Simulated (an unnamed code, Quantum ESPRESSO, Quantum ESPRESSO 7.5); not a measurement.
## honeycomb PN, layer by layer

Wanted: polarisability and band edges of honeycomb PN, layer by layer.

Program: Quantum ESPRESSO 7.5. Level of theory: plane-wave DFT, PBE, GBRV ultrasoft pseudopotentials (geometry by the unnamed code with PAW datasets; geometry under PBE and PBE-D3(BJ)). Results are calculated unless marked as measured.

## 1. The starting structure

The cell holds 2 atoms: 1 N and 1 P. Cell: a = 2.730 Å, b = 2.730 Å, c = 17.860 Å, α = 90.0°, β = 90.0°, γ = 120.0°. It derives from PN. Vacuum lies along c.

As a file:

```
N P
1.0
     2.73000    0.00000    0.00000
    -1.36500    2.36425    0.00000
     0.00000    0.00000   17.86000
N P
1 1
Cartesian
  1.3650 0.7881 8.5000
  0.0000 1.5762 9.3600
```

This sheet is a model structure: its symmetry is held, and its stability is not tested here.

## 2. Relaxation with the unnamed code, 1 layer

The geometry comes first, from a plane-wave PAW code, so that the later runs on this slab share one structure.

File input.yaml:

```yaml
crystal:
  lattice:
    - [2.73, 0.0, 0.0]
    - [-1.365, 2.3642493523, 0.0]
    - [0.0, 0.0, 17.86]
  atoms:
    - { symbol: "N", position: [0.6666666667, 0.3333333333, 0.4759238522] }
    - { symbol: P, position: [0.3333333333, 0.6666666667, 0.5240761478] }
kpoints:
  mp_grid: { grid: [12, 12, 1] }
hamiltonian:
  xc: pbe
scf:
  occupations: { method: fermi_dirac, width: 0.05 }
  convergence: { dr2_threshold: 1.0e-08 }
efield:
  axis: 3
  dipole_correction: true
  ramp_position: 0.97
  ramp_width: 0.04
relax:
  f_tol: 0.01
  cell: { fix: [c, alpha, beta] }
output:
  write_potential: true
  write_density: true
  volumetric_format: npy
```

Started as:

```console
$ dft run input.yaml --threads 2 --pin off --max-ram 4096MiB --backend cpu --events-out ev --progress --plain --runs-dir out
```

Numbers of over 12 decimals in the logs are rounded to 6 here.

Output:

```text
Warning: relax.cell: scf.convergence.dr2_threshold = 1e-8 eV is looser than the 2e-10 eV advised for a relaxation that steers and ends on the stress (1e-10 eV for each atom of the cell: 2). What an SCF threshold leaves in a stress goes as its square root, and in the free energy as the threshold itself, and one threshold admits the most on a small cell: [figures from the program's tests cut] Set scf.convergence.dr2_threshold to 2e-10 eV or tighter. The threshold is an SCF's pass mark: one that does not reach it within its budget of iterations ends unconverged, or closes short of it on a stop that the run arms, and scf.convergence.dr2_threshold's page says what that costs each kind of run
Engine: dft, aarch64-unknown-linux-gnu
Pseudopotentials: kind: paw
Pseudopotential: N, paw, valence charge 5, recommended cutoff 420 eV (normal), N.paw
Pseudopotential: P, paw, valence charge 5, recommended cutoff 420 eV (normal), P.paw
Functional definition: PBE
  parameter kappa = 0.804
  parameter beta = 0.066725
  exchange = pbe_x(kappa = kappa, mu = beta*pi^2/3)
  correlation = pbe_c(beta = beta)
Crystal: 2 atoms, lattice volume = 115.276 Å³
Basis set: ecut = 420 eV, 2273 PW (Γ), exchange–correlation on 40×40×240 points (8 copies of the dense FFT grid, shifted against one another)
Bands: 9, of which v1, the nominal top of the filled ones, is band 5 counted from 1 (4 counted from 0)
Symmetry: 6 space group operations
Space group: P3m1 (ITA 156), of the structure as read, at distance tolerance 4.9e-5 Å
k-points: 19 of 144 (time reversal used)
Non-local potential: N, projectors of the file, l = 0: 2, l = 1: 2, l = 2: 1
Non-local potential: P, projectors of the file, l = 0: 2, l = 1: 2, l = 2: 2
PAW form: soft (Blöchl's): semilocal exchange-correlation on the pseudo side does not see the compensation charge
PAW one-centre angular grid: N, 110 points (default); XC on 64 Gauss nodes
PAW one-centre angular grid: P, 110 points (default); XC on 64 Gauss nodes
Initial density: superposition of atomic densities (neutral atoms: chi_scale 0, normalization atom), corrected by the library's trained network
Initial wavefunctions: pseudopotential atomic-orbital guess
Functional: x = pbe(κ = 0.804, μ = 0.219515), c = pbe(β = 0.066725)
SCF iter   1: F=—  HF=-1139.084359 eV  |F-HF|=—  |Δ(HF+E_count)|=         —  Δρ=5.27e-3  dr2=5.33e-2  ethr=1.77e-3  p=0.051 e·Å  D=8.02e-2 V/Å  ΔV_dip=-1.43 eV  dr2_dipole=7.79e-3  V_vac-E_F(+/−)=5.14/6.57 eV  ⟨swp⟩=8.2  Hψ=1800  notcnv=0
efield: sawtooth ramp at fractional position 0.9700 (set: `efield.ramp_position`, or a place that a band, a saddle search or an elastic batch's reference lends), width 0.0400; the density the first Hamiltonian is built on has a dipole p = 0.051 e·Å; the dipole correction subtracts the counter field D = 8.02e-2 V/Å, which shifts the + side's vacuum level by -1.43 eV against the − side's; the planar-averaged density in the ramp window peaks in size at 7.5e-5 e/Å³
preconditioner: auto → none  [insulator: Δε(μ)=1.846 eV  Ē_g=13.854 eV  σ=0.050 eV  W_gap=1.00  n_scr=10 (ndim 8)  ℏωp=10.9 eV  f_vac=0.723  D(μ)=0.00/eV (n_scr^D=0)  ε∞_Penn≈1.6]
SCF iter   2: F=—  HF=-1139.096596 eV  |F-HF|=—  |Δ(HF+E_count)|=   1.22e-2  Δρ=6.33e-3  dr2=1.17e-1  ethr=5.33e-4  p=0.001 e·Å  D=2.02e-3 V/Å  ΔV_dip=-0.04 eV  dr2_dipole=1.44e-2  V_vac-E_F(+/−)=6.08/6.12 eV  ⟨swp⟩=4.4  Hψ=569  notcnv=0
SCF iter   3: F=—  HF=-1139.074388 eV  |F-HF|=—  |Δ(HF+E_count)|=   2.22e-2  Δρ=1.96e-3  dr2=4.49e-3  ethr=5.33e-4  p=0.024 e·Å  D=3.77e-2 V/Å  ΔV_dip=-0.67 eV  dr2_dipole=2.02e-4  V_vac-E_F(+/−)=5.71/6.38 eV  ⟨swp⟩=3.2  Hψ=382  notcnv=0
SCF iter   4: F=—  HF=-1139.074510 eV  |F-HF|=—  |Δ(HF+E_count)|=   1.22e-4  Δρ=4.41e-4  dr2=1.51e-4  ethr=4.49e-5  p=0.025 e·Å  D=3.92e-2 V/Å  ΔV_dip=-0.70 eV  dr2_dipole=6.94e-6  V_vac-E_F(+/−)=5.71/6.41 eV  ⟨swp⟩=2.9  Hψ=356  notcnv=0
SCF iter   5: F=—  HF=-1139.074633 eV  |F-HF|=—  |Δ(HF+E_count)|=   1.23e-4  Δρ=1.01e-4  dr2=1.45e-5  ethr=1.51e-6  p=0.024 e·Å  D=3.76e-2 V/Å  ΔV_dip=-0.67 eV  dr2_dipole=1.21e-6  V_vac-E_F(+/−)=5.74/6.41 eV  ⟨swp⟩=2.5  Hψ=333  notcnv=0
SCF iter   6: F=—  HF=-1139.074620 eV  |F-HF|=—  |Δ(HF+E_count)|=   1.35e-5  Δρ=2.11e-5  dr2=4.13e-7  ethr=1.45e-7  p=0.024 e·Å  D=3.78e-2 V/Å  ΔV_dip=-0.68 eV  dr2_dipole=4.67e-8  V_vac-E_F(+/−)=5.74/6.41 eV  ⟨swp⟩=2.5  Hψ=269  notcnv=0
SCF iter   7: F=—  HF=-1139.074620 eV  |F-HF|=—  |Δ(HF+E_count)|=   4.24e-7  Δρ=6.59e-6  dr2=8.05e-8  ethr=4.13e-9  p=0.024 e·Å  D=3.80e-2 V/Å  ΔV_dip=-0.68 eV  dr2_dipole=9.67e-9  V_vac-E_F(+/−)=5.73/6.41 eV  ⟨swp⟩=2.8  Hψ=312  notcnv=0
SCF iter   8: F=-1139.074620 eV  HF=-1139.074620 eV  |F-HF|=4.15e-9  |Δ(HF+E_count)|=   1.23e-8  Δρ=8.58e-7  dr2=6.42e-10  ethr=1.00e-10  p=0.024 e·Å  D=3.79e-2 V/Å  ΔV_dip=-0.68 eV  dr2_dipole=3.27e-11  V_vac-E_F(+/−)=5.73/6.41 eV  ⟨swp⟩=9.1  Hψ=1195  notcnv=0
SCF 1 converged in 8 iterations: F = -1139.074620 eV  dr2 = 6.42e-10
  greatest PAW one-centre occupation: 0.811 electrons in one spin orbital (limit 2), on the N atom at site 0 (counted from 0), in its partial waves of l = 0
relax step   1: F+E_penalty+E_count = -1139.07461995 eV  Δ(F+E_penalty+E_count) = +0.000e0 eV  max|allowed force component| = 1.398e-1 eV/Å  Δτ_max = 0.0000 Å  P = +0.041 GPa  Ω = 115.276 Å³  fix = [c, alpha, beta]  reactions: c +0.156 GPa  (8 SCF iters, accepted)
Crystal: 2 atoms, lattice volume = 114.948 Å³
Initial density: handed on by an earlier stage of this run
Initial wavefunctions: those handed on with the density
iter 1 solved again at ethr=3.00e-6 eV; its pass at ethr=3.10e-3 eV (dr2=3.00e-4 eV) is discarded
SCF iter   1: F=—  HF=-1139.075358 eV  |F-HF|=—  |Δ(HF+E_count)|=         —  Δρ=3.71e-4  dr2=3.13e-4  ethr=3.00e-6  p=0.024 e·Å  D=3.79e-2 V/Å  ΔV_dip=-0.68 eV  dr2_dipole=4.05e-5  V_vac-E_F(+/−)=5.75/6.42 eV  ⟨swp⟩=2.5  Hψ=1580  notcnv=0
efield: sawtooth ramp at fractional position 0.9700 (set: `efield.ramp_position`, or a place that a band, a saddle search or an elastic batch's reference lends), width 0.0400; the density the first Hamiltonian is built on has a dipole p = 0.024 e·Å; the dipole correction subtracts the counter field D = 3.79e-2 V/Å, which shifts the + side's vacuum level by -0.68 eV against the − side's; the planar-averaged density in the ramp window peaks in size at 6.9e-7 e/Å³
preconditioner: auto → none  [insulator: Δε(μ)=1.819 eV  Ē_g=14.017 eV  σ=0.050 eV  W_gap=1.00  n_scr=10 (ndim 8)  ℏωp=11.0 eV  f_vac=0.724  D(μ)=0.00/eV (n_scr^D=0)  ε∞_Penn≈1.6]
[...]
preconditioner: auto → none  [insulator: Δε(μ)=1.824 eV  Ē_g=13.999 eV  σ=0.050 eV  W_gap=1.00  n_scr=10 (ndim 8)  ℏωp=10.9 eV  f_vac=0.724  D(μ)=0.00/eV (n_scr^D=0)  ε∞_Penn≈1.6]
SCF iter   2: F=—  HF=-1139.075244 eV  |F-HF|=—  |Δ(HF+E_count)|=   2.46e-5  Δρ=5.41e-5  dr2=6.51e-6  ethr=9.89e-8  p=0.026 e·Å  D=4.03e-2 V/Å  ΔV_dip=-0.72 eV  dr2_dipole=7.02e-7  V_vac-E_F(+/−)=5.72/6.44 eV  ⟨swp⟩=2.0  Hψ=259  notcnv=0
SCF iter   3: F=—  HF=-1139.075243 eV  |F-HF|=—  |Δ(HF+E_count)|=   8.04e-7  Δρ=2.84e-5  dr2=2.14e-6  ethr=6.51e-8  p=0.026 e·Å  D=4.07e-2 V/Å  ΔV_dip=-0.73 eV  dr2_dipole=2.68e-7  V_vac-E_F(+/−)=5.71/6.44 eV  ⟨swp⟩=2.6  Hψ=249  notcnv=0
SCF iter   4: F=—  HF=-1139.075243 eV  |F-HF|=—  |Δ(HF+E_count)|=   3.46e-7  Δρ=1.16e-5  dr2=2.41e-7  ethr=2.14e-8  p=0.026 e·Å  D=4.06e-2 V/Å  ΔV_dip=-0.72 eV  dr2_dipole=2.61e-8  V_vac-E_F(+/−)=5.72/6.44 eV  ⟨swp⟩=1.3  Hψ=188  notcnv=0
SCF iter   5: F=-1139.075243 eV  HF=-1139.075243 eV  |F-HF|=5.34e-9  |Δ(HF+E_count)|=   2.34e-8  Δρ=2.40e-6  dr2=8.08e-9  ethr=1.00e-10  p=0.026 e·Å  D=4.05e-2 V/Å  ΔV_dip=-0.72 eV  dr2_dipole=7.32e-10  V_vac-E_F(+/−)=5.72/6.44 eV  ⟨swp⟩=9.2  Hψ=1200  notcnv=0
SCF 3 converged in 5 iterations: F = -1139.075243 eV  dr2 = 8.08e-9
relax step   3: F+E_penalty+E_count = -1139.07524310 eV  Δ(F+E_penalty+E_count) = -8.011e-7 eV  max|allowed force component| = 1.391e-2 eV/Å  Δτ_max = 0.0003 Å  P = +0.030 GPa  Ω = 115.021 Å³  energy of the carried Pulay correction = +1.309e-4 eV  fix = [c, alpha, beta]  reactions: c +0.007 GPa  (5 SCF iters, accepted)
[...]
relax step   4: F+E_penalty+E_count = -1139.07521284 eV  Δ(F+E_penalty+E_count) = +3.026e-5 eV  max|allowed force component| = 7.825e-5 eV/Å  Δτ_max = 0.0002 Å  P = -0.003 GPa  Ω = 115.108 Å³  energy of the carried Pulay correction = +8.610e-5 eV  fix = [c, alpha, beta]  reactions: c -0.010 GPa  (5 SCF iters, accepted)
Initial wavefunctions: pseudopotential atomic-orbital guess (no wavefunctions were taken with the density)
iter 1 solved again at ethr=1.64e-6 eV; its pass at ethr=3.10e-3 eV (dr2=1.64e-4 eV) is discarded
SCF iter   1: F=—  HF=-1139.075170 eV  |F-HF|=—  |Δ(HF+E_count)|=         —  Δρ=4.24e-6  dr2=1.75e-8  ethr=1.64e-6  p=0.026 e·Å  D=4.07e-2 V/Å  ΔV_dip=-0.73 eV  dr2_dipole=1.16e-9  V_vac-E_F(+/−)=5.71/6.44 eV  ⟨swp⟩=3.3  Hψ=2394  notcnv=0
efield: sawtooth ramp at fractional position 0.9700 (set: `efield.ramp_position`, or a place that a band, a saddle search or an elastic batch's reference lends), width 0.0400; the density the first Hamiltonian is built on has a dipole p = 0.026 e·Å; the dipole correction subtracts the counter field D = 4.07e-2 V/Å, which shifts the + side's vacuum level by -0.73 eV against the − side's; the planar-averaged density in the ramp window peaks in size at 6.7e-7 e/Å³
eigensolver tolerance schedule: the retry pair's looser diagonalisation over-reported the residual by 9382.49 of it (diagonalisation noise at an unbounded share of the residual, at the tolerance the schedule requests for it); recorded, not acted on — ethr = c·dr2/N_el stays at c = 1.0e-1
preconditioner: auto → none  [insulator: Δε(μ)=1.823 eV  Ē_g=13.990 eV  σ=0.050 eV  W_gap=1.00  n_scr=10 (ndim 8)  ℏωp=10.9 eV  f_vac=0.724  D(μ)=0.00/eV (n_scr^D=0)  ε∞_Penn≈1.6]
SCF iter   2: F=—  HF=-1139.075149 eV  |F-HF|=—  |Δ(HF+E_count)|=   2.10e-5  Δρ=5.47e-6  dr2=6.77e-8  ethr=1.75e-10  p=0.026 e·Å  D=4.07e-2 V/Å  ΔV_dip=-0.73 eV  dr2_dipole=7.55e-9  V_vac-E_F(+/−)=5.71/6.44 eV  ⟨swp⟩=4.2  Hψ=437  notcnv=0
SCF iter   3: F=-1139.075149 eV  HF=-1139.075149 eV  |F-HF|=5.80e-10  |Δ(HF+E_count)|=   1.20e-8  Δρ=1.56e-6  dr2=1.02e-9  ethr=1.00e-10  p=0.026 e·Å  D=4.07e-2 V/Å  ΔV_dip=-0.73 eV  dr2_dipole=1.41e-11  V_vac-E_F(+/−)=5.71/6.44 eV  ⟨swp⟩=10.4  Hψ=1513  notcnv=0
SCF 5 converged in 3 iterations: F = -1139.075149 eV  dr2 = 1.02e-9
relax step   5: F+E_penalty+E_count = -1139.07514875 eV  Δ(F+E_penalty+E_count) = +6.410e-5 eV  max|allowed force component| = 4.408e-5 eV/Å  Δτ_max = 0.0000 Å  P = -0.004 GPa  Ω = 115.108 Å³  fix = [c, alpha, beta]  reactions: c -0.001 GPa  stress off target by 6.13e-3 GPa on what of the cell is left free  SCF on the basis re-selected at this cell (its energy is not comparable with the rows above)  (3 SCF iters)
basis re-selected at this cell: Δ(F+E_penalty+E_count) = +6.410e-5 eV, ΔP = -0.001 GPa vs the last step (what re-selecting the basis moved, of the pressure what is left beyond the Pulay correction that the steps carried, after the strain that the cell walked since its last selection, with what the two solves' SCF thresholds leave and, on support functions, any second-order correction that the steps lacked; it is no m [...]
WARN: The output density's exchange-correlation potential varies sharply where the density is thin. Do not read a vacuum level from v_tot or v_xc, or from such a field of the output density. On a cell that repeats whose density bears no net charge and no dipole along the vacuum's axis use v_es (v_loc + v_h of the components); under efield.dipole_correction with no amplitude use v_es + v_field, which holds any externa [...]
SCF converged after 3 iterations
Free energy (F): -1139.075149 eV
Harris-Foulkes:  -1139.075149 eV  (|F-HF|=5.80e-10)
Internal energy: -1139.075149 eV  (E = F + TS)
E sigma→0 (E₀):  -1139.075149 eV
Fermi energy:    -3.028699 eV
Dipole field:    D = 0.040735 V/Å  (p = 0.025913 e·Å, saw-weighted, corrected)
Work function:   Φ+ = 5.7142 eV   Φ− = 6.4417 eV
Levels:          The Fermi level and band energies are counted from a zero that moves with the ramp; work functions are not
--- Per-component energies (eV) ---
  E_band       = -112.710639
  E_kinetic    = 202.547574
  E_local      = -3395.516218  (includes V_loc(G=0)·N_el)
  E_nonlocal   = 78.942165
  E_hartree    = 1582.506005
  E_xc         = -121.846170
  E_vxc        = -137.487105  (∫ρ·V_xc dr)
  E_paw        = -696.103685  (= ΣΔE_a)
  E_vpaw       = -26.138028  (= ΣTr[D̂ρ^β])
  E_aug_tail   = 0.000093  (compensation charges beyond the density's cutoff)
  E_efield     = 0.000528  (sawtooth field / dipole correction)
  E_vefield    = -0.071697  (∫n·V_field dr)
  E_ewald      = 1210.394559
  E_smearing   = -0.000000  (= −TS)
  E_closure    = -0.000000  (closes the sum)
  Σ components = -1139.075149   (vs F -1139.075149, Δ=0.00e0)
--- Forces (eV/Å), atoms counted from 1 ---
  atom   1  N      0.00000000     0.00000000    -0.00004759
  atom   2  P      0.00000000    -0.00000000     0.00004057
  max |Σ_I F_I| component: 7.03e-6 eV/Å
--- Stress (GPa, compression-positive) ---
       -0.006133       0.000000       0.000000
        0.000000      -0.006133       0.000000
       -0.000000       0.000000      -0.000616
  P = ⅓ Tr σ = -0.0043 GPa (-0.043 kbar)
--- Band table (eV; the first three rows and the last of 19) ---
  k-point 0: bands = ["-23.5499", "-11.8397", "-6.3527", "-6.3527", "-4.7387", "0.6852", "2.3587", "2.7861", "2.7861"]
  k-point 1: bands = ["-23.4082", "-11.7158", "-7.1411", "-6.5392", "-4.5814", "1.1135", "2.2710", "2.6711", "3.0267"]
  k-point 2: bands = ["-22.9896", "-11.4049", "-8.7621", "-6.9979", "-4.3141", "0.8338", "2.3112", "3.3802", "3.5377"]
  k-point 18: bands = ["-19.4896", "-14.5358", "-12.2536", "-6.8074", "-4.8403", "-1.5866", "2.0948", "5.8175", "8.0665"]
--- Relaxed structure (4 steps of the walk, 4 accepted, 1 SCFs on fresh bases) ---
  F+E_penalty+E_count = -1139.07514875 eV   max|allowed force component| = 4.408e-5 eV/Å   (the final SCF, on the basis selected at the relaxed cell)
  cell:  # Å, volume = 115.1081 Å³
    - [2.728016, 0, 0]
    - [-1.364008, 2.362531, 0]
    - [0, 0, 17.86]
  atoms:
    - { symbol: N, position: [0.666667, 0.333333, 0.475725] }
    - { symbol: P, position: [0.333333, 0.666667, 0.524275] }
```

Elapsed: 4.5 s, on 2 threads of Arm Neoverse V2, shared host; peak memory 0.34 GiB; 8.5 s of CPU time.

Step by step:

| step | energy less that of the first step (eV) | largest force component (eV/Å) | pressure (GPa) | volume (Å³) |
| --- | --- | --- | --- | --- |
| 1 | 0.0000 | 0.1398 | 0.04 | 115.28 |
| 2 | -0.0006 | 0.0285 | 0.06 | 114.95 |
| 3 | -0.0006 | 0.0139 | 0.03 | 115.02 |
| 4 | -0.0006 | 0.0001 | 0.00 | 115.11 |
| 5* | -0.0005 | 0.0000 | 0.00 | 115.11 |

Relaxation steps marked * repeat the geometry before them on a plane-wave basis chosen anew for their cell, so energy and pressure can jump there.

Forces are held to the 6 operations that the run works with; a distortion that breaks them can't arise in this run.

| cell as run | before | after | change |
| --- | --- | --- | --- |
| a (Å) | 2.730 | 2.728 | -0.1 % |
| b (Å) | 2.730 | 2.728 | -0.1 % |

The relaxed structure:

```
N P
1.0
     2.72802    0.00000    0.00000
    -1.36401    2.36253    0.00000
     0.00000    0.00000   17.86000
N P
1 1
Direct
  0.66667 0.33333 0.47572
  0.33333 0.66667 0.52428
```

Read from the output:

* free energy: -1139.0751 eV
* Fermi energy: -3.029 eV
* gap by band count: 1.823 eV
* symmetry operations: 6
* dipole along the normal: 0.02591 e·Å
* vacuum level at the upper face over a Fermi level inside the gap: 5.714 eV
* vacuum level at the lower face over a Fermi level inside the gap: 6.442 eV

[end of part 1 of 7]

[Logs are printed without paths, hosts, clocks, repeated set-up lines and the standing remarks that a program may print on its own settings, such as how far it seeks lower states.]

[Hosts, paths, dates, database ids (printed as entryN), source tags and the programs' standing remarks are cut or masked in the printed files.]

[Maps of the electrostatic potential energy from the unnamed code leave out the sawtooth potential of an applied field or a dipole correction, so their vacuum need not be flat; planar profiles and work functions include it.]
